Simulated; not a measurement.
# How settings change the result for the unslipped end of a generalised stacking fault on (111) (shuffle set) of a GaAs-GaSb solid solution (48 atoms), part 2 of 3

Aim: see how far forces, energy and pressure of the unslipped end of a generalised stacking fault on (111) (shuffle set) of a GaAs-GaSb solid solution (48 atoms) move when the settings change, and what each change costs. A setting counts as converged where the r.m.s. difference of forces stays under 1 % of the r.m.s. force.

Kohn-Sham DFT, PBE, PAW (set soft_2), plane waves.

The cell: 24 Ga, 10 Sb and 14 As. The host structure and its lattice constant were typed by rule, without a check against the phase diagram. The levels lack spin–orbit coupling.

So far. Step 3 (Support functions low): Forces differ from the reference by 0.58 meV/Å r.m.s., 0.12 % of their size, well within a tolerance of 1 %; the energy by -1.5 meV/atom. Step 4 (Dispersion D3(BJ)): Forces differ from the reference by 1.5 meV/Å r.m.s., 0.31 % of their size; the pressure by -2.3 GPa.

## Step 5: Γ point alone

Γ alone is the cheapest sampling; it is sound only if the cell is large enough.

This step: Kohn-Sham DFT, PBE, PAW (set soft_2), plane waves.

input.yaml reads:

```yaml
crystal:
  lattice:
    - [8.2665, 0.0, 0.0]
    - [0.0, 7.159, 0.0]
    - [0.0, 0.0, 20.24871]
  atoms:
    [... the 48 atom lines of step 2 ...]
kpoints:
  mp_grid: { grid: [1, 1, 1] }
hamiltonian:
  xc: pbe
scf:
  occupations: { method: fermi_dirac, width: 0.05 }
output:
  forces: true
  stress: true
  populations: true
  dos:
    method: { smearing: { sigma: 0.15 } }
    de: 0.1
    projected: { site_lists: { As: [As], Ga: [Ga], Sb: [Sb] } }
  eigenvalues: true
```

Started as:

```console
$ dft run input.yaml --threads 4 --pin off --max-ram 8192MiB --backend cpu --events-out ev --progress --plain --runs-dir out
```

Numbers of over 12 decimals in the logs are rounded to 6 here.

Log:

```text
[...]
Crystal: 48 atoms, lattice volume = 1198.316 Å³
Basis set: ecut = 420 eV, 23423 PW (Γ), exchange–correlation on 120×96×288 points (8 copies of the dense FFT grid, shifted against one another)
Bands: 404, of which v1, the nominal top of the filled ones, is band 336 counted from 1 (335 counted from 0)
Symmetry: 1 space group operations
[...]
k-points: 1
[...]
SCF iter   1: F=—  HF=-223620.490432 eV  |F-HF|=—  |Δ(HF+E_count)|=         —  Δρ=6.03e-3  dr2=4.59e-1  ethr=1.77e-3  ⟨swp⟩=6.0  Hψ=1459  notcnv=0
[...]
SCF iter  10: F=-223620.371257 eV  HF=-223620.371257 eV  |F-HF|=2.89e-8  |Δ(HF+E_count)|=   1.78e-9  Δρ=6.15e-7  dr2=2.97e-8  ethr=1.49e-11  ⟨swp⟩=4.0  Hψ=962  notcnv=0
SCF 1 converged in 10 iterations: F = -223620.371257 eV  dr2 = 2.97e-8
[...]
SCF converged after 10 iterations
Free energy (F): -223620.371257 eV
[...]
Internal energy: -223620.241413 eV  (E = F + TS)
E sigma→0 (E₀):  -223620.306335 eV
Entropy (-TS):   -0.129844 eV (-2.705 meV/atom)
Fermi energy:    8.216201 eV
[...]
--- Forces (eV/Å), atoms counted from 1 ---
  atom   1  Ga     0.78349888     0.27637782    -0.06352868
  atom   2  Sb     0.04974055     0.33512089    -0.45919825
  atom   3  Ga    -0.95660513     0.56814302     1.20569680
  atom   4  As     0.02768633     0.28772039    -0.33056209
  atom   5  Ga    -1.09991407     0.21486459     0.97983606
  atom   6  As    -0.06341153     0.20739205    -0.15091521
  atom   7  Ga     0.93647410    -0.65052954     0.56569350
  atom   8  As     0.11881656     0.18447152    -0.21381185
  atom   9  Ga     0.10841649    -0.27509397     1.40451939
  atom  10  As    -0.11189439     0.20929949    -0.15266112
  atom  11  Ga    -1.19163865    -0.95484413     0.84607617
  atom  12  As    -0.21322646     0.05043689    -0.30099791
  atom  13  Ga     0.03113230    -0.20029603     0.14899246
  atom  14  As    -0.08732127     0.37560999    -0.17894186
[...]
atom  47  Ga     0.04177360    -0.30650019    -0.93107972
  atom  48  Sb    -0.17712842     0.43287743    -0.22086046
  max |Σ_I F_I| component: 5.99e-5 eV/Å
--- Stress (GPa, compression-positive) ---
       10.607163       0.060766      -0.045773
        0.060766       0.803995      -0.093082
       -0.045773      -0.093082       2.275910
  P = ⅓ Tr σ = 4.5624 GPa (45.624 kbar)
--- Band table (eV) ---
[...]
--- Löwdin populations: 48 sites ---
  site symbol       q [e]
     0     Ga     13.1965
     1     Sb     14.6308
     2     Ga     13.0954
[...]
47     Sb     14.6385
  spilling = 0.001554 (of n_electrons = 672.000000)
```

Elapsed: 11 s, on 4 threads of Intel Xeon Platinum 8488C (Sapphire Rapids), shared host; peak memory 1.8 GiB.

Forces differ from the reference by 197 meV/Å r.m.s., 39 % of their size, far over a tolerance of 1 %; the energy by +234 meV/atom and the pressure by +0.95 GPa. The setting is coarser than the default on purpose.

## Step 6: Support functions medium

The level medium is asked for. Here it resolves to the same grid and radius as in the run with support functions low, so the basis is not new.

This step: Kohn-Sham DFT, PBE, PAW (set soft_2), localised support functions (medium).

input.yaml, the sections that differ from step 5:

```yaml
kpoints:
  mp_grid: { grid: [2, 2, 1] }
scf:
  occupations: { method: fermi_dirac, width: 0.05 }
  eigensolver: { kind: { support_functions: { accuracy: medium } } }
  mixing: { beta: 0.4 }
  max_iter: 150
output:
  forces: true
  stress: true
# crystal, hamiltonian: as in step 5
```

Log:

```text
[...]
Crystal: 48 atoms, lattice volume = 1198.316 Å³
Basis set: ecut = 420 eV, 23423 PW (Γ), exchange–correlation on 120×96×288 points (8 copies of the dense FFT grid, shifted against one another)
Bands: 404, of which v1, the nominal top of the filled ones, is band 336 counted from 1 (335 counted from 0)
Symmetry: 1 space group operations
k-points: 4
[...]
Eigensolver: Support functions (medium, 48×36×90 points, laid for a spacing of at most 0.228497 Å, radius 4.366759 Å, 3 species' potentials softened for the grid, 2 wholly corrected for its errors in the mean over positions, 3 with the egg-box correction, energy correction by stochastic trace)
[...]
SCF iter   1: F=—  HF=-223613.553207 eV  |F-HF|=—  |Δ(HF+E_count)|=         —  Δρ=3.03e-2  dr2=8.72e0  ethr=1.00e-1
[...]
SCF iter  12: F=—  HF=-223631.654174 eV  |F-HF|=—  |Δ(HF+E_count)|=   1.35e-3  Δρ=1.27e-5  dr2=2.33e-6  ethr=1.18e-9  κ⁻¹=2.6e-7(r=7)
SCF iter  13: F=-223631.655317 eV  HF=-223631.655317 eV  |F-HF|=2.99e-7  |Δ(HF+E_count)|=   1.14e-3  Δρ=6.30e-6  dr2=5.88e-7  ethr=3.46e-10
SCF 1 converged in 13 iterations: F = -223631.679455 eV  dr2 = 5.88e-7
[...]
SCF converged after 13 iterations
[...]
Free energy (F): -223631.679455 eV
[...]
Internal energy: -223631.647824 eV  (E = F + TS)
E sigma→0 (E₀):  -223631.663639 eV
Entropy (-TS):   -0.031631 eV (-0.659 meV/atom)
Fermi energy:    8.171510 eV
[...]
Σ components = -223631.679455   (vs F -223631.679455, Δ=0.00e0)
--- Forces (eV/Å), atoms counted from 1 ---
  atom   1  Ga     0.76913166     0.52562999    -0.31782229
  atom   2  Sb     0.04450595     0.08339984    -0.22641325
  atom   3  Ga    -0.93713688     0.82558351     0.93172496
  atom   4  As     0.02354180     0.04471923    -0.15976335
[...]
atom  48  Sb    -0.16014594     0.18644733     0.00432424
  max |Σ_I F_I| component: 4.39e-3 eV/Å
--- Stress (GPa, compression-positive) ---
        4.234517       0.056538      -0.050315
        0.056539       3.347086       0.101850
       -0.050316       0.101849       3.276429
  P = ⅓ Tr σ = 3.6193 GPa (36.193 kbar)
--- Band table (eV) ---
[...]
```

The job ended after 1.7 min (4 threads; peak memory 2.6 GiB; 6.4 min of CPU time).

Keys that differ from the reference: support_functions.accuracy = "medium", scf.max_iter = 150 and scf.mixing.beta = 0.4.

Forces differ from the reference by 0.55 meV/Å r.m.s., 0.11 % of their size, well within a tolerance of 1 %; the energy by -1.5 meV/atom.

## Step 7: Functional PBEsol

PBEsol restores the gradient expansion of exchange for slowly varying densities and usually gives shorter bonds in solids than PBE.

This step: Kohn-Sham DFT, PBEsol, PAW (set soft_2), plane waves.

input.yaml, the sections that differ from step 6:

```yaml
hamiltonian:
  xc: pbesol
scf:
  occupations: { method: fermi_dirac, width: 0.05 }
output:
  forces: true
  stress: true
  populations: true
  dos:
    method: { smearing: { sigma: 0.1 } }
    de: 0.1
    projected: { site_lists: { As: [As], Ga: [Ga], Sb: [Sb] } }
  eigenvalues: true
# crystal, kpoints: as in step 6
```

Log:

```text
[...]
Crystal: 48 atoms, lattice volume = 1198.316 Å³
Basis set: ecut = 420 eV, 23423 PW (Γ), exchange–correlation on 120×96×288 points (8 copies of the dense FFT grid, shifted against one another)
Bands: 404, of which v1, the nominal top of the filled ones, is band 336 counted from 1 (335 counted from 0)
Symmetry: 1 space group operations
[...]
k-points: 4
[...]
SCF iter   1: F=—  HF=-221307.203023 eV  |F-HF|=—  |Δ(HF+E_count)|=         —  Δρ=2.81e-3  dr2=1.63e-1  ethr=1.77e-3  ⟨swp⟩=6.0  Hψ=5860  notcnv=0  defer=6
[...]
SCF iter   7: F=—  HF=-221307.114398 eV  |F-HF|=—  |Δ(HF+E_count)|=   1.47e-7  Δρ=3.12e-6  dr2=1.81e-7  ethr=3.20e-10  ⟨swp⟩=2.0  Hψ=2468  notcnv=0  defer=215
SCF iter   8: F=-221307.114398 eV  HF=-221307.114398 eV  |F-HF|=6.37e-9  |Δ(HF+E_count)|=   6.37e-9  Δρ=8.71e-7  dr2=1.21e-8  ethr=1.49e-11  ⟨swp⟩=10.5  Hψ=8177  notcnv=0
SCF 1 converged in 8 iterations: F = -221307.114398 eV  dr2 = 1.21e-8
[...]
SCF converged after 8 iterations
Free energy (F): -221307.114398 eV
[...]
Internal energy: -221307.071652 eV  (E = F + TS)
E sigma→0 (E₀):  -221307.093025 eV
Entropy (-TS):   -0.042746 eV (-0.891 meV/atom)
Fermi energy:    8.005217 eV
[...]
Σ components = -221307.114398   (vs F -221307.114398, Δ=0.00e0)
--- Forces (eV/Å), atoms counted from 1 ---
  atom   1  Ga     0.74654194     0.50778262    -0.30560475
  atom   2  Sb     0.04466452     0.08163556    -0.22383746
  atom   3  Ga    -0.90641467     0.79963723     0.90534103
  atom   4  As     0.02683561     0.04539158    -0.15018140
[...]
atom  48  Sb    -0.15608778     0.18001378     0.00541991
  max |Σ_I F_I| component: 2.91e-5 eV/Å
--- Stress (GPa, compression-positive) ---
        1.456276       0.053876      -0.046846
        0.053876       0.522800       0.106006
       -0.046846       0.106006       0.457575
  P = ⅓ Tr σ = 0.8122 GPa (8.122 kbar)
--- Band table (eV) ---
[...]
--- Löwdin populations: 48 sites ---
  site symbol       q [e]
     0     Ga     13.2419
     1     Sb     14.5998
     2     Ga     13.1424
[...]
47     Sb     14.6083
  spilling = 0.001448 (of n_electrons = 672.000000)
```

It took 46 s on 4 threads; peak memory 5.3 GiB.

Forces differ from the reference by 17 meV/Å r.m.s., 3.3 % of their size; the pressure by -2.8 GPa.

## Step 8: Cutoff 200 eV

A lower cutoff means fewer plane waves; the question is what that does to the forces. It goes from 420 to 200 eV.

This step: Kohn-Sham DFT, PBE, PAW (set soft_2), plane waves.

input.yaml, the sections that differ from step 7:

```yaml
hamiltonian:
  xc: pbe
output:
  forces: true
  stress: true
  populations: true
  dos:
    method: { smearing: { sigma: 0.08 } }
    de: 0.1
    projected: { site_lists: { As: [As], Ga: [Ga], Sb: [Sb] } }
  eigenvalues: true
basis:
  ecutwfc: "200 eV"
# crystal, kpoints, scf: as in step 7
```

Log:

```text
Warning: basis.ecutwfc = 200 eV is below the records' recommended 420 eV, and the density's cutoff is lower with it unless basis.ecutrho_ratio is high enough to keep the records' density cutoff: compare with a run at a higher cutoff
[...]
Crystal: 48 atoms, lattice volume = 1198.316 Å³
Basis set: ecut = 200 eV, 7745 PW (Γ), exchange–correlation on 80×72×192 points (8 copies of the dense FFT grid, shifted against one another)
Bands: 404, of which v1, the nominal top of the filled ones, is band 336 counted from 1 (335 counted from 0)
Symmetry: 1 space group operations
[...]
k-points: 4
[...]
SCF iter   1: F=—  HF=-223338.649906 eV  |F-HF|=—  |Δ(HF+E_count)|=         —  Δρ=5.99e-2  dr2=1.88e1  ethr=1.77e-3  ⟨swp⟩=5.5  Hψ=5279  notcnv=0  defer=64
[...]
SCF iter  10: F=-223265.238477 eV  HF=-223265.238477 eV  |F-HF|=2.21e-8  |Δ(HF+E_count)|=   2.01e-8  Δρ=1.01e-6  dr2=3.41e-8  ethr=1.49e-11  ⟨swp⟩=10.5  Hψ=7607  notcnv=0
SCF 1 converged in 10 iterations: F = -223265.238477 eV  dr2 = 3.41e-8
[...]
SCF converged after 10 iterations
Free energy (F): -223265.238477 eV
[...]
Internal energy: -223265.185650 eV  (E = F + TS)
E sigma→0 (E₀):  -223265.212063 eV
Entropy (-TS):   -0.052828 eV (-1.101 meV/atom)
Fermi energy:    7.956186 eV
[...]
--- Forces (eV/Å), atoms counted from 1 ---
  atom   1  Ga     0.90441246     0.55418588    -0.35046445
  atom   2  Sb     0.04862044     0.09857734    -0.23137959
  atom   3  Ga    -1.00654036     0.77723561     1.00054239
  atom   4  As     0.04488321     0.05016626    -0.12986411
  atom   5  Ga    -1.07287238     0.52133767     0.80855453
  atom   6  As    -0.05881545    -0.00113262     0.10700703
  atom   7  Ga     0.99697771    -0.47849789     0.39895334
  atom   8  As     0.04160635    -0.05525727    -0.00215848
  atom   9  Ga     0.04924650    -0.03858762     1.26536398
  atom  10  As    -0.06348331    -0.03041386     0.06596523
  atom  11  Ga    -1.17382792    -0.71682708     0.62781168
  atom  12  As    -0.12343135    -0.16314685    -0.10079199
  atom  13  Ga     0.03117096     0.01745209    -0.05968402
  atom  14  As    -0.02712704     0.09976377     0.09409758
[...]
atom  47  Ga     0.03007800    -0.02583647    -1.25776025
  atom  48  Sb    -0.19187760     0.12365595     0.03220172
  max |Σ_I F_I| component: 1.31e-5 eV/Å
--- Stress (GPa, compression-positive) ---
        3.875945       0.020649      -0.031609
        0.020649       2.664225       0.183744
       -0.031609       0.183744       2.814601
  P = ⅓ Tr σ = 3.1183 GPa (31.183 kbar)
--- Band table (eV) ---
[...]
--- Löwdin populations: 48 sites ---
  site symbol       q [e]
     0     Ga     13.2392
     1     Sb     14.5255
     2     Ga     13.1244
[...]
47     Sb     14.5335
  spilling = 0.003165 (of n_electrons = 672.000000)
```

Run time: 19 s. Hardware: 4 threads; peak memory 3.1 GiB; 74 s of CPU time.

The program notes that the cutoff lies under the one recommended for these potentials.

Forces differ from the reference by 60 meV/Å r.m.s., 12 % of their size, far over a tolerance of 1 %; the energy by +7633 meV/atom and the pressure by -0.50 GPa. The setting is coarser than the default on purpose.

## Step 9: Functional RPBE

This functional strengthens the gradient correction of exchange, which tends to weaken binding against PBE.

This step: Kohn-Sham DFT, RPBE, PAW (set soft_2), plane waves.

input.yaml, the sections that differ from step 8:

```yaml
hamiltonian:
  xc: rpbe
output:
  forces: true
  stress: true
  populations: true
  dos:
    method: { smearing: { sigma: 0.1 } }
    de: 0.1
    projected: { site_lists: { As: [As], Ga: [Ga], Sb: [Sb] } }
  eigenvalues: true
# crystal, kpoints, scf: as in step 8
# basis: removed
```

Log:

```text
[...]
Crystal: 48 atoms, lattice volume = 1198.316 Å³
Basis set: ecut = 420 eV, 23423 PW (Γ), exchange–correlation on 120×96×288 points (8 copies of the dense FFT grid, shifted against one another)
Bands: 404, of which v1, the nominal top of the filled ones, is band 336 counted from 1 (335 counted from 0)
Symmetry: 1 space group operations
[...]
k-points: 4
[...]
SCF iter   1: F=—  HF=-223934.699336 eV  |F-HF|=—  |Δ(HF+E_count)|=         —  Δρ=3.37e-3  dr2=8.39e-2  ethr=1.77e-3  ⟨swp⟩=6.0  Hψ=5861  notcnv=0  defer=9
[...]
SCF iter   7: F=—  HF=-223934.649476 eV  |F-HF|=—  |Δ(HF+E_count)|=   5.47e-6  Δρ=7.90e-6  dr2=3.21e-6  ethr=6.19e-10  ⟨swp⟩=2.2  Hψ=2475  notcnv=0  defer=225
SCF iter   8: F=-223934.649476 eV  HF=-223934.649476 eV  |F-HF|=8.08e-8  |Δ(HF+E_count)|=   1.15e-7  Δρ=1.91e-6  dr2=4.83e-8  ethr=1.49e-11  ⟨swp⟩=9.5  Hψ=9133  notcnv=0
SCF 1 converged in 8 iterations: F = -223934.649476 eV  dr2 = 4.83e-8
[...]
SCF converged after 8 iterations
Free energy (F): -223934.649476 eV
[...]
Internal energy: -223934.633188 eV  (E = F + TS)
E sigma→0 (E₀):  -223934.641332 eV
Entropy (-TS):   -0.016288 eV (-0.339 meV/atom)
Fermi energy:    8.332358 eV
[...]
Σ components = -223934.649476   (vs F -223934.649476, Δ=0.00e0)
--- Forces (eV/Å), atoms counted from 1 ---
  atom   1  Ga     0.78163927     0.53640300    -0.32968247
  atom   2  Sb     0.04610353     0.08151872    -0.22731060
  atom   3  Ga    -0.95598692     0.84326813     0.94234143
  atom   4  As     0.02403937     0.04236103    -0.16626913
[...]
atom  48  Sb    -0.16101323     0.18983067     0.00571052
  max |Σ_I F_I| component: 2.45e-5 eV/Å
--- Stress (GPa, compression-positive) ---
        5.966193       0.057683      -0.051681
        0.057683       5.115475       0.097998
       -0.051681       0.097998       5.045942
  P = ⅓ Tr σ = 5.3759 GPa (53.759 kbar)
--- Band table (eV) ---
[...]
--- Löwdin populations: 48 sites ---
  site symbol       q [e]
     0     Ga     13.2238
     1     Sb     14.6139
     2     Ga     13.1209
[...]
47     Sb     14.6227
  spilling = 0.001566 (of n_electrons = 672.000000)
```

Wall time 47 s (4 threads); peak memory 5.3 GiB; 3 min of CPU time.

Forces differ from the reference by 9.7 meV/Å r.m.s., 1.9 % of their size; the pressure by +1.8 GPa.

## Step 10: Cutoff 250 eV

A lower cutoff means fewer plane waves; the question is what that does to the forces. It goes from 420 to 250 eV.

This step: Kohn-Sham DFT, PBE, PAW (set soft_2), plane waves.

Changes to input.yaml since step 9:

```diff
@@ -10,3 +10,3 @@
 hamiltonian:
-  xc: rpbe
+  xc: pbe
 scf:
@@ -16,3 +16,3 @@
   stress: true
-  populations: true
+  populations: intrinsic
   dos:
@@ -22 +22,3 @@
   eigenvalues: true
+basis:
+  ecutwfc: "250 eV"
```

Log:

```text
[...]
Crystal: 48 atoms, lattice volume = 1198.316 Å³
Basis set: ecut = 250 eV, 10783 PW (Γ), exchange–correlation on 90×80×216 points (8 copies of the dense FFT grid, shifted against one another)
Bands: 404, of which v1, the nominal top of the filled ones, is band 336 counted from 1 (335 counted from 0)
Symmetry: 1 space group operations
[...]
k-points: 4
[...]
SCF iter   1: F=—  HF=-223586.502591 eV  |F-HF|=—  |Δ(HF+E_count)|=         —  Δρ=1.03e-2  dr2=5.37e-1  ethr=1.77e-3  ⟨swp⟩=6.0  Hψ=5711  notcnv=0  defer=1
[...]
SCF iter   9: F=-223581.316192 eV  HF=-223581.316192 eV  |F-HF|=3.04e-8  |Δ(HF+E_count)|=   8.17e-8  Δρ=1.10e-6  dr2=4.27e-8  ethr=1.49e-11  ⟨swp⟩=10.8  Hψ=7578  notcnv=0
SCF 1 converged in 9 iterations: F = -223581.316192 eV  dr2 = 4.27e-8
[...]
SCF converged after 9 iterations
Free energy (F): -223581.316192 eV
[...]
Internal energy: -223581.275696 eV  (E = F + TS)
E sigma→0 (E₀):  -223581.295944 eV
Entropy (-TS):   -0.040496 eV (-0.844 meV/atom)
Fermi energy:    8.125102 eV
[...]
--- Forces (eV/Å), atoms counted from 1 ---
  atom   1  Ga     0.73595105     0.52568403    -0.29631486
  atom   2  Sb     0.05183291     0.08111250    -0.27071757
  atom   3  Ga    -0.92637665     0.86408430     0.95333252
  atom   4  As     0.03058771     0.04278951    -0.16961255
  atom   5  Ga    -1.06435566     0.45105551     0.68370877
  atom   6  As    -0.06606601    -0.05099096     0.18467334
  atom   7  Ga     0.89981272    -0.35351686     0.26357131
  atom   8  As     0.09619805    -0.06741035    -0.01100257
  atom   9  Ga     0.10112231    -0.05859620     1.15543305
  atom  10  As    -0.08689212    -0.04167327     0.16383834
  atom  11  Ga    -1.19305017    -0.72152787     0.58884546
  atom  12  As    -0.18557996    -0.23963166    -0.12178324
  atom  13  Ga     0.04203710     0.06677832    -0.03821552
  atom  14  As    -0.05732014     0.14580394     0.09029174
[...]
atom  47  Ga     0.04155698    -0.06992436    -1.13643061
  atom  48  Sb    -0.18071503     0.21348099    -0.00200693
  max |Σ_I F_I| component: 1.65e-6 eV/Å
--- Stress (GPa, compression-positive) ---
        3.309761       0.069094      -0.059855
        0.069094       2.618362       0.128649
       -0.059855       0.128649       2.294470
  P = ⅓ Tr σ = 2.7409 GPa (27.409 kbar)
--- Band table (eV) ---
[...]
--- intrinsic populations: 48 sites ---
  site symbol       q [e]
     0     Ga     13.2717
     1     Sb     14.6131
     2     Ga     13.1650
[...]
47     Sb     14.6202
  spilling = 0.000000 (of n_electrons = 672.000000)
```

The job ended after 24 s (4 threads; peak memory 4.2 GiB; 94 s of CPU time).

Forces differ from the reference by 17 meV/Å r.m.s., 3.4 % of their size, over a tolerance of 1 %; the energy by +1048 meV/atom and the pressure by -0.87 GPa. The setting is coarser than the default on purpose.

[end of part 2 of 3]

[Logs are printed without paths, hosts, clocks, repeated set-up lines and the standing remarks that a program may print on its own settings, such as how far it seeks lower states.]

[Hosts, paths, dates, database ids (printed as entryN), source tags and the programs' standing remarks are cut or masked in the printed files.]
